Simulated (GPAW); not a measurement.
Computed results, one entry a study.

```
! title: C2 in line between two Ru chains: relaxation, then transmission at several levels
! method: GPAW LCAO, PAW setups; Landauer transmission from Green's functions with principal layers (ASE), zero bias (and 2 further levels or steps)
! program: GPAW 26.7.0
! settings of one run: DZP basis, PBE, grid spacing 0.2 Å, smearing width 0.1 eV, energies (-2, 2, 0.025) eV, broadening 0.0001 eV, 1×1×2 SCF mesh, 10 k-points along the leads, period 11.25 Å, temperature 300 K, bias (0.1, 0.2, 0.5, 1, 1.5, 2) V
! cost: 6 runs, 42 min in all on 1 thread of Intel Xeon Platinum 8375C at 2.90GHz (Ice Lake), shared host (the runs of this entry)
! notes: The leads kept an estimated spacing and the cell its length, so the junction may be under some tension or compression. The geometry comes from the orbital basis, which tends to overbind, and kept the symmetry of the start, so a structure of lower symmetry may lie lower. The run had no spin polarisation, so a magnetic state, which chains and small molecules with open shells often have, wasn’t tested. The currents use the zero-bias T(E) throughout, which holds only while the bias is small against the distance to the nearest feature.
! conductance: 1.81 G₀
! transmission at the Fermi level, mean of the spins: 1.81
! thermopower: about 0 (under 1.5 μV/K)
CELL_PARAMETERS angstrom
9.00000 0.00000 0.00000
0.00000 9.00000 0.00000
0.00000 0.00000 38.45700
ATOMIC_POSITIONS crystal
Ru 0.50000 0.50000 0.02925
Ru 0.50000 0.50000 0.08776
Ru 0.50000 0.50000 0.14627
Ru 0.50000 0.50000 0.20477
Ru 0.50000 0.50000 0.26328
Ru 0.50000 0.50000 0.32179
Ru 0.50000 0.50000 0.38029
Ru 0.50000 0.50000 0.43521
C 0.50000 0.50000 0.48342
C 0.50000 0.50000 0.51658
Ru 0.50000 0.50000 0.56479
Ru 0.50000 0.50000 0.61971
Ru 0.50000 0.50000 0.67821
Ru 0.50000 0.50000 0.73672
Ru 0.50000 0.50000 0.79523
Ru 0.50000 0.50000 0.85373
Ru 0.50000 0.50000 0.91224
Ru 0.50000 0.50000 0.97075
```

[Logs are printed without paths, hosts, clocks, repeated set-up lines and the standing remarks that a program may print on its own settings, such as how far it seeks lower states.]

[Hosts, paths, dates, database ids (printed as entryN), source tags and the programs' standing remarks are cut or masked in the printed files.]
